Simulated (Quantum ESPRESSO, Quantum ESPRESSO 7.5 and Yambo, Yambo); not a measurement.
# SnSe2 (1T monolayer): Bethe-Salpeter spectra with Yambo

Aim: follow the lowest exciton of SnSe2 (1T monolayer) as the mesh is refined.

Calculated with Quantum ESPRESSO 7.5 and Yambo 5.3.0; PBE and many-body steps on it, plane waves.

## 1. Set-up

The cell holds 3 atoms: 1 Sn and 2 Se. Its edges and angles: a = 3.873 Å, b = 3.873 Å, c = 15.000 Å, α = 90.0°, β = 90.0°, γ = 120.0°. Vacuum lies along c.

The structure was relaxed with PBE. The runs that relaxed it are not among those shown.

## 2. Empty states on the mesh, 6×6×1 mesh, 126 bands

This step: Quantum ESPRESSO 7.5; DFT, PBE, plane waves, norm-conserving pseudopotentials.

The sums over transitions need many empty states on a uniform mesh; this step solves for them.

The input, pw.in:

```
&control
  calculation = 'nscf'
  prefix = 'x'
  outdir = 'o'
  pseudo_dir = 'pseudo'
/
&system
  ibrav = 0
  nat = 3
  ntyp = 2
  ecutwfc = 104.0
  nbnd = 126
  force_symmorphic = .true.
/
&electrons
  conv_thr = 1e-9
  electron_maxstep = 80
  diago_full_acc = .true.
  diago_thr_init = 5e-6
/
ATOMIC_SPECIES
  Sn 118.71 Sn.upf
  Se 78.971 Se.upf
CELL_PARAMETERS angstrom
  3.8732937303 -0.0000000001 0.0000000000
  -1.9366468651 3.3543707668 0.0000000000
  0.0000000000 0.0000000000 15.0000000000
ATOMIC_POSITIONS crystal
  Sn 0.0000000000 0.0000000000 0.5000000000
  Se 0.3333333333 0.6666666667 0.6063661892
  Se 0.6666666667 0.3333333333 0.3936338108
K_POINTS automatic
  6 6 1 0 0 0
```

Command:

```bash
$ OMP_NUM_THREADS=1 mpirun -n 8 pw.x -nk 4 -in pw.in > pw.out
```

What it wrote:

```text
Program PWSCF v.7.5 starts

     This program is part of the open-source Quantum ESPRESSO suite
     for quantum simulation of materials; please cite
         "P. Giannozzi et al., J. Phys.:Condens. Matter 21 395502 (2009);
         "P. Giannozzi et al., J. Phys.:Condens. Matter 29 465901 (2017);
         "P. Giannozzi et al., J. Chem. Phys. 152 154105 (2020);
     in publications or presentations arising from this work. More details at

     Atomic positions and unit cell read from directory:
     o/x.save/

     Message from routine setup:
[...]
20.6263  20.8093  21.0571  21.2159  21.6908  21.8669  22.4253  22.5133
     [... 4 further rows ...]
    32.6469  32.6887  33.1702  33.2932  33.3678  33.4839  33.5796  33.6396
    33.8729  34.2216  34.5258  34.7495  35.0667  35.1487

          k =-0.0000-0.5774 0.0000 ( 23560 PWs)   bands (ev):

     [... further k-points ...]

     highest occupied, lowest unoccupied level (ev):     0.1302    0.9237

     XML data file, pseudopotentials, collected wavefunctions

=------------------------------------------------------------------------------=
   JOB DONE.
=------------------------------------------------------------------------------=
```

Elapsed: 26 s, on 8 MPI ranks of Arm Neoverse V2, shared host; peak memory 1.6 GiB.

Numbers from this step:

```yaml
gap: 0.7935 eV
k_of_the_valence_top: 0, 0.1667, 0
k_of_the_conduction_bottom: 0, -0.5, 0
least_direct_gap: 1.098 eV
k_points_computed: 7
lowest_point_of_the_top_converged_band_above_the_valence_top: 34.80 eV
```

On this mesh the gap is 0.793 eV.

The density comes from a self-consistent run that is not shown.

## 3. Conversion and set-up

This step: Yambo 5.3.0; conversion and set-up on PBE, plane waves, norm-conserving pseudopotentials.

The states are converted to the many-body program's format and the q mesh is built.

Command:

```bash
$ (cd o/x.save; p2y > p2y.log; mv SAVE ../..); yambo > setup.log
```

What it wrote:

```text
 Yambo, version 5.3.0

 [02] CORE Variables Setup
 =========================

  [02.01] Unit cells
  ==================

  Cell kind             :  HCP
  Atoms in the cell     :  Sn  Se
  number of Sn atoms    :  1
  number of Se atoms    :  2

  List of atomic masses
  Mass of Sn    :  118.7100
  Mass of Se    :  78.97100

  List of atomic coordinates    : [cc]
  Sn1       :   0.00000   0.00000  14.17295  order 1
  Se1       : -0.30298E-09   4.2259       17.188      order 2
  Se2       :   3.65973   2.11295  11.15790  order 3

[...]
BZ  Q-points                                      :   36

 K/Q-points units:
 rlu = crystal or reduced units; cc = cartesian coordinates; iku = interal k-units

 Q [1]          [rlu]:  0.000000  0.000000  0.000000
 Q [2]          [rlu]:  0.44728E-18  0.16667       0.0000
 Q [3]          [rlu]:  0.89455E-18  0.33333       0.0000
 Q [4]          [rlu]: -0.13418E-17 -0.50000       0.0000
 Q [5]          [rlu]:  0.166667  0.166667  0.000000
 Q [6]          [rlu]:  0.166667  0.333333  0.000000
 Q [7]          [rlu]:  0.333333  0.333333  0.000000

  [03.01] X indexes
  =================

   [03.01.01] Sigma indexes
   ========================

 [06] Game Over & Game summary
```

## 4. Screening and self-energy, 6×6×1 mesh, 126 bands, screening to 108.8 eV

G0W0 replaces the xc potential by the self-energy, built once from these orbitals. Only a window of levels is corrected, while the sums run over the empty bands that the input names.

This step: G0W0 on PBE, plane waves, norm-conserving pseudopotentials.

The input, gw1.in:

```
HF_and_locXC
gw0
dyson
ppa
em1d
rim_cut
rim_w
RandQpts= 3000000
RandGvec= 100 RL
CUTGeo= "slab z"
RandGvecW= 9 RL
EXXRLvcs= 104 Ry
VXCRLvcs= 416 Ry
Chimod= "HARTREE"
% BndsRnXp
 1 | 126 |
%
NGsBlkXp= 8 Ry
% LongDrXp
 1 | 1 | 0 |
%
% GbndRnge
 1 | 126 |
%
DysSolver= "n"
ExtendOut
PPAPntXp= 27.21138 eV
% QPkrange
 2 | 2 | 34 | 37 |
 4 | 4 | 34 | 37 |
 1 | 1 | 34 | 37 |
%
```

Command:

```bash
$ OMP_NUM_THREADS=2 mpirun -n 4 yambo -F gw1.in -J gw1 -C gw1 > gw1.log
```

What it wrote:

```text
 Yambo, version 5.3.0

 [02] CORE Variables Setup
 =========================

  [... cell, symmetries and grids as in the set-up ...]

  [02.05] Energies & Occupations
  ==============================

  [X] === General ===
  [X] Electronic Temperature                        :  0.000000  0.000000 [eV K]
  [X] Bosonic    Temperature                        :  0.000000  0.000000 [eV K]
  [X] Finite Temperature mode                       : no
  [X] El. density                                   :  0.35918E+24 [cm-3]
[...]
QP @ state[ 1 ] b range                          :   34   37
  QP @ state[ 2 ] K range                          :   4   4
  QP @ state[ 2 ] b range                          :   34   37
  GF energies kind                                 : Perdew, Burke & Ernzerhof(X)+Perdew, Burke & Ernzerhof(C)
  GF WF`s kind                                     : Perdew, Burke & Ernzerhof(X)+Perdew, Burke & Ernzerhof(C)
  Xs energies kind                                 : Perdew, Burke & Ernzerhof(X)+Perdew, Burke & Ernzerhof(C)
  Xs WF`s kind                                     : Perdew, Burke & Ernzerhof(X)+Perdew, Burke & Ernzerhof(C)

 [14] Game Over & Game summary
```

Numbers from this step:

```
G0W0 gap on the points computed              : 1.867 eV
starting gap on the mesh                     : 0.7935 eV
k of the valence top                         : 0, 0.1667, 0
k of the conduction bottom                   : 0, -0.5, 0
least direct G0W0 gap on the computed points : 2.236 eV
```

The gap on the mesh goes from 0.79 eV to 1.87 eV, a correction of +1.07 eV.

The gap opens by 1.074 eV; the next steps shift the empty bands rigidly by 1.138 eV, the correction at the start's least direct gap.

## 5. Empty states on the mesh, 6×6×1 mesh, 58 bands

This step: Quantum ESPRESSO 7.5; DFT, PBE, plane waves, norm-conserving pseudopotentials.

pw.in: that of step 2 with these lines changed.

```diff
@@ -11,3 +11,3 @@
   ecutwfc = 104.0
-  nbnd = 126
+  nbnd = 58
   force_symmorphic = .true.
```

Command:

```bash
$ OMP_NUM_THREADS=1 mpirun -n 8 pw.x -nk 4 -in pw.in > pw.out
```

What it wrote:

```text
[banner, memory and clock lines left out]
Program PWSCF v.7.5 starts

     Atomic positions and unit cell read from directory:
     o/x.save/

     Message from routine setup:
     using ibrav=0 with symmetry is DISCOURAGED, use correct ibrav instead

     bravais-lattice index     =            0
     lattice parameter (alat)  =       7.3195  a.u.
     unit-cell volume          =    1315.1623 (a.u.)^3
     number of atoms/cell      =            3
     number of atomic types    =            2
     number of electrons       =        70.00
[...]
-206.8599-206.8599-146.3526-146.3526-146.3526-146.3526-146.3115-146.3115
[...]
15.3527  15.7085

          k = 0.0000 0.3849 0.0000 ( 23518 PWs)   bands (ev):

  -206.8599-206.8599-146.3526-146.3526-146.3526-146.3526-146.3115-146.3115
[...]
6.7205   7.4983   8.4984   9.5504  10.1491  10.6089  11.0472  11.1080
    11.4088  12.4137  12.8688  12.8976  13.1889  13.2277  13.5657  15.4706
    15.5648  15.7530

          k =-0.0000-0.5774 0.0000 ( 23560 PWs)   bands (ev):

     [... further k-points ...]

     highest occupied, lowest unoccupied level (ev):     0.1302    0.9237

     XML data file, pseudopotentials, collected wavefunctions
```

Elapsed: 6.9 s, on 8 MPI ranks; peak memory 1 GiB; 54 s of CPU time.

This step gave:

* gap: 0.7935 eV
* k of the valence top: 0, 0.1667, 0
* k of the conduction bottom: 0, -0.5, 0
* least direct gap: 1.098 eV
* k points computed: 7
* lowest point of the top converged band, above the valence top: 14.84 eV

On this mesh the gap is 0.793 eV.

## 6. Conversion and set-up

This step: Yambo 5.3.0; conversion and set-up on PBE, plane waves, norm-conserving pseudopotentials.

Command:

```bash
$ (cd o/x.save; p2y > p2y.log; mv SAVE ../..); yambo > setup.log
```

What it wrote:

```text
 Yambo, version 5.3.0

 [02] CORE Variables Setup
 =========================

  [02.01] Unit cells
  ==================

  Cell kind             :  HCP
  Atoms in the cell     :  Sn  Se
  number of Sn atoms    :  1
  number of Se atoms    :  2

  List of atomic masses
  Mass of Sn    :  118.7100
  Mass of Se    :  78.97100

  List of atomic coordinates    : [cc]
  Sn1       :   0.00000   0.00000  14.17295  order 1
  Se1       : -0.30298E-09   4.2259       17.188      order 2
  Se2       :   3.65973   2.11295  11.15790  order 3

[...]
BZ  Q-points                                      :   36

 K/Q-points units:
 rlu = crystal or reduced units; cc = cartesian coordinates; iku = interal k-units

 Q [1]          [rlu]:  0.000000  0.000000  0.000000
 Q [2]          [rlu]:  0.44728E-18  0.16667       0.0000
 Q [3]          [rlu]:  0.89455E-18  0.33333       0.0000
 Q [4]          [rlu]: -0.13418E-17 -0.50000       0.0000
 Q [5]          [rlu]:  0.166667  0.166667  0.000000
 Q [6]          [rlu]:  0.166667  0.333333  0.000000
 Q [7]          [rlu]:  0.333333  0.333333  0.000000

  [03.01] X indexes
  =================

   [03.01.01] Sigma indexes
   ========================

 [06] Game Over & Game summary
```

Hardware: 1 MPI rank.

[end of part 1 of 5]

[Paths, hosts, dates, memory and timing lines, banners, echoed tables and standing remarks are left out of the program output.]

[Logs are printed without paths, hosts, clocks, repeated set-up lines and the standing remarks that a program may print on its own settings, such as how far it seeks lower states.]

[Runs of the session that timed out or met a known fault of the program may be left out.]

[Hosts, paths, dates, database ids (printed as entryN), source tags and the programs' standing remarks are cut or masked in the printed files.]
